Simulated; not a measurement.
# Simulated STM of Fe monolayer on Ru(0001), started antiferromagnetic, part 3 of 5

Wanted: filled- and empty-state images of Fe monolayer on Ru(0001), started antiferromagnetic.

Plane-wave DFT, PBE, built-in PAW (the session's first sound run).

So far, work function, upper face (eV): step 2 (relaxing the slab) 4.68.

### 3. Band densities for the images (continued)

Level of this step: plane-wave DFT, PBE, built-in PAW; Tersoff-Hamann images.

Band density in the ca plane at fractional y = 0.000, with atoms of Ru and Fe within 0.2 Å of it.

Ten steps, logarithmic in the rise over the least value, from '0' (0.00 Å⁻³) to '9' (0.26 Å⁻³), each cell a mean:
```
66653001101345532110012588621000000000000000
44432112211134321112111344421000000000000000
22211133321112211123321112221000000000000000
21111233321111111123321111211000000000000000
33321122221123321122211232221000000000000000
55652011111245431111111477531000000000000000
66763001001345542100001599721000000000000000
66653001101345532111012588621000000000000000
45432112211134421112111345421000000000000000
22211133321112211123321112221000000000000000
21111233321111111123321111211000000000000000
33321122221123311122211232221000000000000000
55652011111245431111111466531000000000000000
66763001001345542100001599721000000000000000
```
Columns run along c (16.0 Å, from fractional 0.31 to 0.94 of the cell), rows up along a (5.4 Å). Atoms in or near the plane, at fractional coordinates: Ru at (0.33, 0.00), Ru at (0.33, 0.50), Ru at (0.50, 0.00), Ru at (0.50, 0.50), Fe at (0.67, 0.00), Fe at (0.67, 0.50).

Band density in the ca plane at fractional y = 0.000, with atoms of Ru and Fe within 0.2 Å of it.

Ten steps, logarithmic in the rise over the least value, from '0' (0.0 Å⁻³) to '9' (1.1 Å⁻³), each cell a mean:
```
66653101111356542111112588631100000000000000
45532112211244421122222344421100000000000000
23221133321122211233322222221100000000000000
22211133321112111234322112221100000000000000
34421123221133321123221233321100000000000000
56652111111345531111112467531100000000000000
67763101001356542111112599731100000000000000
66653101111356542111112588631100000000000000
45542112211244431122222345421100000000000000
23221133321122211233322222221100000000000000
22211133321112111234322112221100000000000000
34321123221133321123221233321100000000000000
56652111111345531111112467531100000000000000
67763101001356542111112599731100000000000000
```
Columns run along c (16.0 Å, from fractional 0.31 to 0.94 of the cell), rows up along a (5.4 Å). Atoms in or near the plane, at fractional coordinates: Ru at (0.33, 0.00), Ru at (0.33, 0.50), Ru at (0.50, 0.00), Ru at (0.50, 0.50), Fe at (0.67, 0.00), Fe at (0.67, 0.50).

By hand: a state at energy E under a flat barrier decays with κ = 0.512 √(barrier in eV) Å⁻¹. For the window at +0.1 V the mean barrier is 4.68 − (+0.05) = 4.63 eV, so κ = 1.10 Å⁻¹ for states at the zone centre; the fit gives 1.06 Å⁻¹. It is smaller, as where the barrier has not reached its full height so near the surface.

Over the biases and setpoints the corrugation runs from 0.0010 to 0.034 Å.

### 4. Another functional: hamiltonian.xc = "lda"

This step: plane-wave DFT, LDA, built-in PAW; Tersoff-Hamann images, but for the change named below.

The geometry is kept and the functional is LDA; other changes against the main runs: but for the change named below files.

input.yaml

```yaml
crystal:
  lattice:
    - [5.4, 0.0, 0.0]
    - [1.35, 2.3382685902, 0.0]
    - [0.0, 0.0, 25.4305687671]
  atoms:
    - { symbol: Ru, position: [0.0, 0.0, 0.3342434091] }
    - { symbol: Ru, position: [0.5, 0.0, 0.3342434091] }
    - { symbol: Ru, position: [0.33333333, 0.66666667, 0.4183311863] }
    - { symbol: Ru, position: [0.83333333, 0.66666667, 0.4183311863] }
    - { symbol: Ru, position: [1.16559e-05, -1.16559e-05, 0.5028913296] }
    - { symbol: Ru, position: [0.5000116505, -1.16505e-05, 0.5028913288] }
    - { symbol: Ru, position: [0.3324167445, 0.6675832555, 0.5882355172] }
    - { symbol: Ru, position: [0.8324167237, 0.6675832763, 0.5882355147] }
    - { symbol: Fe, position: [-0.0002903159, 0.0002903159, 0.6664748159], spin: 3.0 }
    - { symbol: Fe, position: [0.4997096876, 0.0002903124, 0.6664748197], spin: -3.0 }
magnetization:
  spin_polarized: true
kpoints:
  mp_grid: { grid: [12, 24, 1] }
hamiltonian:
  xc: lda
scf:
  occupations: { method: fermi_dirac, width: 0.05 }
  convergence: { dr2_threshold: 1.0e-09 }
  n_extra_bands: 22
efield:
  axis: 3
  dipole_correction: true
  ramp_position: 0.97
  ramp_width: 0.06
output:
  band_densities: [{ e_range: [-0.5, 0] }, { e_range: [0, 0.5] }]
  write_potential: true
  write_density: true
  volumetric_format: npy
```

Command:

```bash
dft run input.yaml --threads 4 --pin off --max-ram 12288MiB --backend cpu --events-out ev --progress --plain --runs-dir out
```

Numbers of over 12 decimals in the logs are rounded to 6 here.

The log of the run:

```text
[...]
Crystal: 10 atoms, lattice volume = 321.103 Å³
Basis set: ecut = 420 eV, 6283 PW (Γ)
Bands: 102, of which v1, the nominal top of the filled ones, is band 80 counted from 1 (79 counted from 0)
Symmetry: 2 space group operations
k-points: 85 of 288 (time reversal used)
[...]
Starting moments: Σ|m| = 6 μB on 2 of 10 sites
[...]
SCF iter   1: F=—  HF=-54906.715723 eV  |F-HF|=—  |Δ(HF+E_count)|=         —  Δρ=4.53e-2 (↑4.53e-2 ↓4.53e-2)  dr2=6.37e1  dr2_m=9.25e-1  M=-0.001 μB ∫|m|=4.962 μB  β_m=0.30  ethr=3.10e-3  p=0.000 e·Å  D=9.64e-7 V/Å  ΔV_dip=-0.00 eV  dr2_dipole=2.17e1  V_vac-E_F(+/−)=6.38/6.38 eV  ⟨swp⟩=7.7  Hψ=74562  notcnv=0  defer=507
[...]
SCF iter  18: F=-54900.530462 eV  HF=-54900.530462 eV  |F-HF|=1.31e-10  |Δ(HF+E_count)|=   7.51e-9  Δρ=5.49e-8 (↑5.33e-8 ↓5.49e-8)  dr2=2.73e-11  dr2_m=4.34e-12  M=0.000 μB ∫|m|=5.606 μB  ethr=1.00e-12  p=0.028 e·Å  D=1.59e-2 V/Å  ΔV_dip=-0.40 eV  dr2_dipole=3.72e-12  V_vac-E_F(+/−)=5.00/5.40 eV  ⟨swp⟩=2.5  Hψ=39885  notcnv=0
SCF 1 converged in 18 iterations: F = -54900.530462 eV  dr2 = 2.73e-11
[...]
SCF converged after 18 iterations
Magnetization: 0.0000 μB (80.0000 up, 80.0000 down)
Absolute magnetization: 5.6185 μB (∫|ρ↑−ρ↓|, with the PAW one-centre terms)
[...]
Per-site moments (μB) at R_I (Å): [(0.058300, 1.091587), (-0.058300, 1.091587), (0.044619, 1.091587), (-0.044619, 1.091587), (0.051911, 1.095582), (-0.051911, 1.095582), (0.013571, 1.041892), (-0.013571, 1.041892), (2.369632, 1.041892), (-2.369631, 1.041892)]
Free energy (F): -54900.530462 eV
[...]
Internal energy: -54900.437791 eV  (E = F + TS)
E sigma→0 (E₀):  -54900.484126 eV
Entropy (-TS):   -0.092671 eV (-9.267 meV/atom)
Fermi energy:    6.171969 eV
Dipole field:    D = 0.015902 V/Å  (p = 0.028218 e·Å, saw-weighted, corrected)
Work function:   Φ+ = 4.9985 eV   Φ− = 5.4029 eV
[...]
--- Band table (eV; the first three rows and the last of 170) ---
  k-point 0 ↑: bands = [... 76 lower, 5.8212, 5.9234, 6.0714, 6.4000, 6.4090, 6.5216, 6.7721, 6.8609, ... 18 higher]
  k-point 1 ↑: bands = [... 76 lower, 5.7784, 5.8968, 6.0588, 6.2318, 6.3155, 6.4862, 6.6567, 6.7542, ... 18 higher]
  k-point 2 ↑: bands = [... 76 lower, 5.6322, 5.7670, 5.9398, 5.9942, 6.1575, 6.2149, 6.4354, 6.5633, ... 18 higher]
  k-point 84 ↓: bands = [... 76 lower, 5.5084, 6.0391, 6.2142, 6.2542, 6.3074, 6.6804, 6.8188, 7.1774, ... 18 higher]
--- Band densities, each state counted as filled ---
  window                                       electrons  max residual (eV)  cut levels
  e_range: [-0.5, 0]                 2.951389 + 2.951389             3.3e-6           0
  e_range: [0, 0.5]                  3.170139 + 3.170139             1.3e-5           0
```

Run time: 5.9 min. Hardware: 4 threads of Arm Neoverse V2, shared host; peak memory 5.1 GiB.

Numbers from this step:

| Quantity | Value |
| --- | --- |
| energy at zero smearing | -54900.4841 eV |
| work function, upper face | 4.999 eV |
| work function, lower face | 5.403 eV |
| dipole along the normal | 0.02822 e·Å |
| decay constant at -0.5 V | 1.203 Å⁻¹ |
| decay constant at +0.5 V | 1.116 Å⁻¹ |
| step between the vacuum levels | -0.4044 eV |

Tip height over the top atom over a1 and a2. Constant current at the density 3.305e-04 e/Å^3, sample bias -0.5 V.

Ten even steps from '0' (2.995 Å) to '9' (3.006 Å):
```
54344567765434456776
44344455554434445555
43344444444334444444
33344333333334433333
22344332222234433222
12344321101234432110
01344431000134443100
01245431000124543100
00245542000024554200
00246653100024665310
00246764200024676420
00247875300024787530
00247887420024788742
11247998531124799853
21247999742124799974
32247999753224799975
42346899864234689986
43346899864334689986
53345789865334578986
54345678765434567876
```
Columns: a1 from 0 to 0.95; rows upwards: a2 from 0 to 0.95.

Tip height over the top atom over a1 and a2. Constant current at the density 3.305e-04 e/Å^3, sample bias -0.5 V, tip polarisation 0.4 along the up spin.

Values in Å, 12 rows by 16 columns, each cell a mean:
```
3.05 3.05 3.04 3.02 3.00 2.98 2.97 2.95 2.94 2.94 2.95 2.97 3.00 3.02 3.03 3.05
3.05 3.05 3.04 3.03 3.01 2.99 2.97 2.95 2.94 2.94 2.95 2.97 2.99 3.01 3.03 3.04
3.04 3.04 3.04 3.03 3.01 2.99 2.97 2.96 2.95 2.95 2.96 2.97 2.99 3.01 3.02 3.04
3.04 3.04 3.03 3.02 3.01 2.99 2.97 2.96 2.95 2.95 2.96 2.97 2.99 3.01 3.02 3.03
3.03 3.03 3.03 3.02 3.01 2.99 2.97 2.96 2.95 2.96 2.97 2.98 3.00 3.01 3.02 3.03
3.03 3.03 3.03 3.02 3.00 2.99 2.97 2.96 2.96 2.96 2.97 2.98 3.00 3.01 3.02 3.03
3.03 3.03 3.02 3.01 3.00 2.98 2.97 2.96 2.96 2.96 2.97 2.99 3.01 3.02 3.03 3.03
3.03 3.03 3.02 3.01 3.00 2.98 2.97 2.96 2.95 2.96 2.97 2.99 3.01 3.02 3.03 3.04
3.04 3.03 3.02 3.01 3.00 2.98 2.96 2.95 2.95 2.96 2.97 2.99 3.01 3.03 3.04 3.04
3.05 3.04 3.03 3.01 3.00 2.98 2.96 2.95 2.95 2.95 2.97 2.99 3.01 3.03 3.04 3.05
3.05 3.04 3.03 3.02 3.00 2.98 2.96 2.95 2.94 2.95 2.96 2.98 3.01 3.03 3.04 3.05
3.05 3.05 3.04 3.02 3.00 2.98 2.96 2.95 2.94 2.94 2.96 2.98 3.00 3.02 3.04 3.05
```
Columns: a1 from 0 to 0.95; rows upwards: a2 from 0 to 0.95.

Tip height over the top atom over a1 and a2. Constant current at the density 3.068e-04 e/Å^3, sample bias +0.5 V.

Ten even steps from '_' (2.991 Å) to '@' (3.006 Å):
```
%%%%%%**++----==**##%%%%%%**++----==**##
%%%%%%##**++==++**##%%%%%%##**++==++**##
%%%%%%##********##%%%%%%%%##********##%%
%%%%%%##********%%%%%%%%%%##********%%%%
%%%%##********##%%%%%%%%##********##%%%%
%%%%##********%%%%@@%%%%##********%%%%@@
@@%%****++****%%@@@@@@%%****++****%%@@@@
@@%%**++==++**%%@@@@@@%%**++==++**%%@@@@
@@%%**------**##@@@@@@%%**------**##@@@@
@@##++--::--==**%%@@@@##++--::--==**%%@@
@@##++--::::--**%%@@@@##++--::::--**%%@@
@@##++::....::++%%@@@@##++::....::++%%@@
@@%%++::____::==##%%@@%%++::____::==##%%
%%%%++::____..--**%%%%%%++::____..--**%%
%%%%**--______::**%%%%%%**--______::**%%
%%%%**--..____::++##%%%%**--..____::++##
%%%%**--::____::==##%%%%**--::____::==##
%%%%##++::....::==**%%%%##++::....::==**
%%%%##**--::::::==**%%%%##**--::::::==**
%%%%%%**==--::--++**%%%%%%**==--::--++**
```
Columns: a1 from 0 to 0.95; rows upwards: a2 from 0 to 0.95.

Tip height over the top atom over a1 and a2. Constant current at the density 3.068e-04 e/Å^3, sample bias +0.5 V, tip polarisation 0.4 along the up spin.

Ten even steps from '_' (2.978 Å) to '@' (3.015 Å):
```
@@@@%%##++==--::::----==++++++****##%%@@
@@@@%%##**++====--========++++++**##%%@@
@@@@%%##**++++==========++++++++**####%%
%%%%%%##****++++++++++++++++++++****##%%
%%######**************++++++++++****####
######**********####****++++++++****####
******++++++**##########**++++++******##
**++++====++++**##%%%%##****++++********
**++====--==++**##%%%%####**************
++++==--::--==++##%%%%%%##**********##**
**==--::::::--==**##%%%%##********######
**++--::....::==++##%%%%####****########
**++--..____..::==**########****########
##++==::______::--++**######****####%%%%
%%**==::______..::==**####******##%%%%%%
%%##++--..______::==++**********##%%%%@@
@@##**==::______..--==++********##%%%%@@
@@%%##==::..____..::==++++******##%%@@@@
@@@@##++--::......::--==++++****##%%%%@@
@@@@%%**==--::::::::--==++++++**####%%@@
```
Columns: a1 from 0 to 0.95; rows upwards: a2 from 0 to 0.95.

Site moment by atom:

| atom | site moment (μB) |
| --- | --- |
| Ru1 | 0.06 |
| Ru2 | -0.06 |
| Ru3 | 0.04 |
| Ru4 | -0.04 |
| Ru5 | 0.05 |
| Ru6 | -0.05 |
| Ru7 | 0.01 |
| Ru8 | -0.01 |
| Fe9 | 2.37 |
| Fe10 | -2.37 |

The work function comes to 5.00 eV, +0.32 eV from the first level.

(Part 3 of 5 ends here.)

[Logs are printed without paths, hosts, clocks, repeated set-up lines and the standing remarks that a program may print on its own settings, such as how far it seeks lower states.]

[Hosts, paths, dates, database ids (printed as entryN), source tags and the programs' standing remarks are cut or masked in the printed files.]
